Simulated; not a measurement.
## Quasiparticle gap of GaAs (honeycomb monolayer)

Wanted: the fundamental gap of GaAs (honeycomb monolayer) with a many-body correction, and what it costs.

Program: an electronic-structure code. Level of theory: PBE, then G0W0 on it, plane waves, PAW. Results are calculated unless marked as measured.

### 1. The starting structure

The cell holds 2 atoms: 1 Ga and 1 As. Its edges and angles: a = 4.043 Å, b = 4.043 Å, c = 24.400 Å, α = 90.0°, β = 90.0°, γ = 120.0°. Vacuum lies along c.

Coordinates:

```cif
data_structure
_symmetry_space_group_name_H-M 'P 1'
_symmetry_Int_Tables_number 1
_cell_length_a 4.0435
_cell_length_b 4.0435
_cell_length_c 24.4000
_cell_angle_alpha 90.000
_cell_angle_beta 90.000
_cell_angle_gamma 120.000
_cell_volume 345.48
loop_
_atom_site_label
_atom_site_type_symbol
_atom_site_fract_x
_atom_site_fract_y
_atom_site_fract_z
_atom_site_occupancy
Ga1 Ga 0.33333 0.66667 0.48807 1
As2 As 0.66667 0.33333 0.51193 1
```

The structure was relaxed with PBE. The runs that relaxed it are not among those shown. The Coulomb interaction is cut off across the vacuum.

### 2. Bands along the symmetry lines

Levels along a band path, at the cheap level, show where the edges lie and whether the meshes to come will hold them.

This step: DFT, PBE, plane waves, PAW; PAW set soft_1.

Contents of input.yaml:

```yaml
crystal:
  lattice:
    - [4.0434596899, 0.0, 0.0]
    - [-2.021729845, 3.5017388106, 0.0]
    - [0.0, 0.0, 24.4]
  atoms:
    - { symbol: Ga, position: [0.3333333333, 0.6666666667, 0.4880720305] }
    - { symbol: As, position: [0.6666666667, 0.3333333333, 0.5119279695] }
  periodic: [true, true, false]
kpoints:
  mp_grid: { grid: [6, 6, 1] }
  band_path:
    path:
      - [0, 0, 0]
      - [0.5, 0, 0]
      - [0.3333333333333, 0.3333333333333, 0]
      - [0, 0, 0]
    npoints: 10
hamiltonian:
  xc: pbe
  pseudopotentials: { kind: paw, paw: { folder: soft_1 } }
scf:
  occupations: { method: fermi_dirac, width: 0.02 }
  n_extra_bands: 4
output:
  eigenvalues: true
  write_density: true
  write_potential: true
  elf: true
  volumetric_format: npy
```

Launch:

```bash
$ dft run input.yaml --threads 4 --pin off --max-ram 17510MiB --backend cpu --events-out ev --progress --plain --runs-dir out
```

Numbers of over 12 decimals in the logs are rounded to 6 here.

Log:

```text
scf.n_extra_bands = 4 over 14 filled bands (N_el = 28.0): the run solves 18 bands
Engine: dft, aarch64-unknown-linux-gnu
Pseudopotentials: kind: paw
Pseudopotential: Ga, paw, valence charge 13, recommended cutoff 420 eV (normal), soft_1/Ga.paw
Pseudopotential: As, paw, valence charge 15, recommended cutoff 420 eV (normal), soft_1/As.paw
Functional definition: PBE
  parameter kappa = 0.804
  parameter beta = 0.066725
  exchange = pbe_x(kappa = kappa, mu = beta*pi^2/3)
  correlation = pbe_c(beta = beta)
Crystal: 2 atoms, lattice volume = 345.483 Å³
Basis set: ecut = 420 eV, 6789 PW (Γ)
Bands: 18, of which v1, the nominal top of the filled ones, is band 14 counted from 1 (13 counted from 0)
Symmetry: 6 space group operations
Space group: P3m1 (ITA 156), of the structure as read, at distance tolerance 7.0e-5 Å
k-points: 7 of 36 (time reversal used)
Non-local potential: Ga, projectors of the file, l = 0: 2, l = 1: 2, l = 2: 3, l = 3: 1
Non-local potential: As, projectors of the file, l = 0: 2, l = 1: 2, l = 2: 3, l = 3: 1
PAW form: soft (Blöchl's): semilocal exchange-correlation on the pseudo side does not see the compensation charge
PAW one-centre angular grid: Ga, 590 points (default); XC on 64 Gauss nodes
PAW one-centre angular grid: As, 590 points (default); XC on 64 Gauss nodes
Initial density: superposition of atomic densities (neutral atoms: chi_scale 0, normalization atom)
Initial wavefunctions: pseudopotential atomic-orbital guess
Functional: x = pbe(κ = 0.804, μ = 0.219515), c = pbe(β = 0.066725)
SCF iter   1: F=—  HF=-8639.341110 eV  |F-HF|=—  |Δ(HF+E_count)|=         —  Δρ=1.44e-2  dr2=1.22e0  ethr=3.10e-3  ⟨swp⟩=9.4  Hψ=839  notcnv=0
preconditioner: auto → Resta (q_TF=auto, 1.795 Å⁻¹)  ε∞=1.4  [insulator: Δε(μ)=1.228 eV  Ē_g=14.256 eV  σ=0.020 eV  W_gap=1.00  n_scr=18 (ndim 8)  ℏωp=8.5 eV  f_vac=0.789  D(μ)=0.00/eV (n_scr^D=0)  ε∞_Penn≈1.4  vacuum switching on, ρ_ref=1.5e-2 e/Å³]
SCF iter   2: F=—  HF=-8639.139821 eV  |F-HF|=—  |Δ(HF+E_count)|=   2.01e-1  Δρ=7.63e-3  dr2=5.01e-1  ethr=3.10e-3  ⟨swp⟩=4.6  Hψ=320  notcnv=0
SCF iter   3: F=—  HF=-8639.068646 eV  |F-HF|=—  |Δ(HF+E_count)|=   7.12e-2  Δρ=4.48e-3  dr2=1.23e-1  ethr=1.79e-3  ⟨swp⟩=4.1  Hψ=392  notcnv=0
SCF iter   4: F=—  HF=-8639.053764 eV  |F-HF|=—  |Δ(HF+E_count)|=   1.49e-2  Δρ=1.99e-3  dr2=1.85e-2  ethr=4.40e-4  ⟨swp⟩=3.4  Hψ=258  notcnv=0
SCF iter   5: F=—  HF=-8639.050138 eV  |F-HF|=—  |Δ(HF+E_count)|=   3.63e-3  Δρ=5.93e-4  dr2=9.76e-4  ethr=6.60e-5  ⟨swp⟩=3.4  Hψ=241  notcnv=0
SCF iter   6: F=—  HF=-8639.050259 eV  |F-HF|=—  |Δ(HF+E_count)|=   1.21e-4  Δρ=1.18e-4  dr2=2.69e-5  ethr=3.49e-6  ⟨swp⟩=3.1  Hψ=282  notcnv=0
SCF iter   7: F=—  HF=-8639.050279 eV  |F-HF|=—  |Δ(HF+E_count)|=   1.91e-5  Δρ=4.70e-5  dr2=4.23e-6  ethr=9.62e-8  ⟨swp⟩=2.0  Hψ=223  notcnv=0
SCF iter   8: F=—  HF=-8639.050282 eV  |F-HF|=—  |Δ(HF+E_count)|=   3.37e-6  Δρ=7.91e-6  dr2=1.62e-7  ethr=1.51e-8  ⟨swp⟩=2.7  Hψ=198  notcnv=0
SCF iter   9: F=-8639.050282 eV  HF=-8639.050282 eV  |F-HF|=1.86e-8  |Δ(HF+E_count)|=   4.51e-8  Δρ=1.98e-6  dr2=1.14e-8  ethr=3.57e-10  ⟨swp⟩=8.6  Hψ=636  notcnv=0
SCF 1 converged in 9 iterations: F = -8639.050282 eV  dr2 = 1.14e-8
  greatest PAW one-centre occupation: 0.999 electrons in one spin orbital (limit 2), on the As atom at site 1 (counted from 0), in its partial waves of l = 2
NSCF: frozen V_eff on 31 k-points
WARN: The output density's exchange-correlation potential varies sharply where the density is thin. Do not read a vacuum level from v_tot or v_xc, or from such a field of the output density. On a cell that repeats whose density bears no net charge and no dipole along the vacuum's axis use v_es (v_loc + v_h of the components); under efield.dipole_correction with no amplitude use v_es + v_field, which holds any externa [...]
SCF converged after 9 iterations
Free energy (F): -8639.050282 eV
Harris-Foulkes:  -8639.050282 eV  (|F-HF|=1.86e-8)
Internal energy: -8639.050282 eV  (E = F + TS)
E sigma→0 (E₀):  -8639.050282 eV
Fermi energy:    -4.609995 eV
--- Per-component energies (eV) ---
  E_band       = -668.097660
  E_kinetic    = 207.257155
  E_local      = -30884.700082  (includes V_loc(G=0)·N_el)
  E_nonlocal   = -487.876321
  E_hartree    = 15569.974723
  E_xc         = -132.546274
  E_vxc        = -127.920792  (∫ρ·V_xc dr)
  E_paw        = -4002.442606  (= ΣΔE_a)
  E_vpaw       = -514.800933  (= ΣTr[D̂ρ^β])
  E_aug_tail   = -0.000215  (compensation charges beyond the density's cutoff)
  E_ewald      = 11091.283338
  E_smearing   = -0.000000  (= −TS)
  E_closure    = -0.000000  (closes the sum)
  Σ components = -8639.050282   (vs F -8639.050282, Δ=0.00e0)
--- Band table (eV; the first three rows and the last of 7) ---
  k-point 0: bands = [... 10 lower, -16.2669, -7.6551, -5.2973, -5.2973, -4.0555, -1.7758 (-1.7758°), -0.2220, -0.1556]
  k-point 1: bands = [... 10 lower, -16.0136, -8.1129, -6.6628, -5.7498, -2.6767, -1.5716 (-1.5716°), -0.2182, 0.1213]
  k-point 2: bands = [... 10 lower, -15.3527, -10.0414, -6.4218, -6.2425, -2.9235, -1.9825, 0.2693, 1.1022]
  k-point 6: bands = [... 10 lower, -14.6042, -11.0866, -8.2996, -5.1784, -3.3600, 0.2690, 1.3041, 1.9688]
  ° read free of the cell's end (the report's vacuum.weakly_bound_levels)
```

It took 3.4 s on 4 threads of Arm Neoverse V1, shared host; peak memory 0.55 GiB.

In the SCF lines HF is the Harris–Foulkes energy and dr2 the Hartree energy of the density residual, in eV; the loop may stop once dr2 is under the threshold and the program's other checks hold. Hψ counts applications of the Hamiltonian.

This step gave:

| Item | Value |
| --- | --- |
| filled bands | 14 |
| gap | 1.123 eV |
| valence top at | K |
| conduction bottom at | Γ |
| least direct gap | 1.242 eV |
| cell height | 24.4 Å |
| thickness between outer atoms | 0.5821 Å |
| ionisation potential (top face) | 5.556 eV |
| electron affinity (top face) | 4.433 eV |

The gap is indirect, with the least direct gap 0.12 eV higher.

Electronic bands along the path, in eV, zero at the top of the highest nominally filled band:

```tsv
point	band 11	band 12	band 13	band 14	band 15	band 16	band 17	band 18
Γ	-11.09	-2.48	-0.12	-0.12	1.12	3.40	4.96	5.02
halfway	-10.54	-3.89	-1.41	-0.93	2.53	3.51	5.24	5.70
M	-9.69	-5.88	-1.51	-0.50	1.76	2.70	6.35	7.13
halfway	-9.57	-5.86	-2.48	-0.25	1.90	4.13	6.09	6.98
K	-9.43	-5.91	-3.12	0.00	1.82	5.45	6.48	7.15
halfway	-10.37	-4.26	-1.56	-1.22	2.95	4.26	4.78	5.75
Γ	-11.09	-2.48	-0.12	-0.12	1.12	3.40	4.96	5.02
```

The electronic bands as a text plot (rows in eV, shown from -8.0 to 5.0 only):

```
    4.7 |+++++++                    +             +++++++++++++++
    4.2 |                          +                +++++
    3.6 |+++++++++++              +                      ++++++++
    3.1 |           ++++++     +++                  +++++
    2.6 |     ++++++++    +++++                +++++     ++
    2.0 |   ++        +++++++++++++++++++++++++            ++
    1.5 | ++                                                 +++
    0.9 |+                                                      +
    0.4 |
   -0.2 |*****                  ***************            ******
   -0.7 | **  ******    ********               *****     **  ***
   -1.2 |   ****  **********                        *********
   -1.8 |       **          ******                ****
   -2.3 |*****                    **           ***           ****
   -2.9 |     **                    ***********          ****
   -3.4 |       **                                    ***
   -3.9 |         **
   -4.5 |           **                              **
   -5.0 |             **                          **
   -5.6 |               ****                 *****
   -6.1 |                   *****************
   -6.6 |
   -7.2 |
   -7.7 |
         Γ                   M           K                      Γ
```

Electrostatic potential energy in the ca plane at fractional y = 0.333, with atoms of As within 0.2 Å of it. With pseudopotentials it is smooth inside the atoms' cores, unlike the true potential.

Ten even steps from '0' (-15 eV) to '9' (0 eV), each cell a mean:
```
99999999999999999998753247899999999999999999
99999999999999999998610003799999999999999999
99999999999999999998306840699999999999999999
99999999999999999998218970589999999999999999
99999999999999999998304720699999999999999999
99999999999999999998620004899999999999999999
99999999999999999998764357999999999999999999
99999999999999999988766678999999999999999999
99999999999999999987655688999999999999999999
99999999999999999987655688999999999999999999
99999999999999999988766678999999999999999999
```
Columns run along c (16.0 Å, from fractional 0.17 to 0.83 of the cell; values clipped at the 3rd and 97th percentile), rows up along a (4.0 Å). Atoms in or near the plane, at fractional coordinates: As at (0.51, 0.67).

ELF in the ca plane at fractional y = 0.333, with atoms of As within 0.2 Å of it. It is the smooth field of the valence electrons, not physical close to the nuclei.

Ten even steps from '0' (0.00) to '9' (0.83), each cell a mean:
```
00000000000000001246788888753100000000000000
00000000000000001356776679986310000000000000
00000000000000012357762258997521000000000000
00000000000000012457751138998531000000000000
00000000000000012357763259997520000000000000
00000000000000001356777789986310000000000000
00000000000000001245777777653100000000000000
00000000000000001234555554210000000000000000
00000000000000000134433321000000000000000000
00000000000000000134433321000000000000000000
00000000000000001234566654321000000000000000
```
Columns run along c (16.0 Å, from fractional 0.17 to 0.83 of the cell), rows up along a (4.0 Å). Atoms in or near the plane, at fractional coordinates: As at (0.51, 0.67).

(Part 1 of 2 ends here.)

[Paths, hosts, dates, memory and timing lines, banners, echoed tables and standing remarks are left out of the program output.]

[Logs are printed without paths, hosts, clocks, repeated set-up lines and the standing remarks that a program may print on its own settings, such as how far it seeks lower states.]

[Runs of the session that timed out or met a known fault of the program may be left out.]

[Cells called generated may have been cut or substituted from an entry of the Crystallography Open Database or the Materials Project.]

[Hosts, paths, dates, database ids (printed as entryN), source tags and the programs' standing remarks are cut or masked in the printed files.]
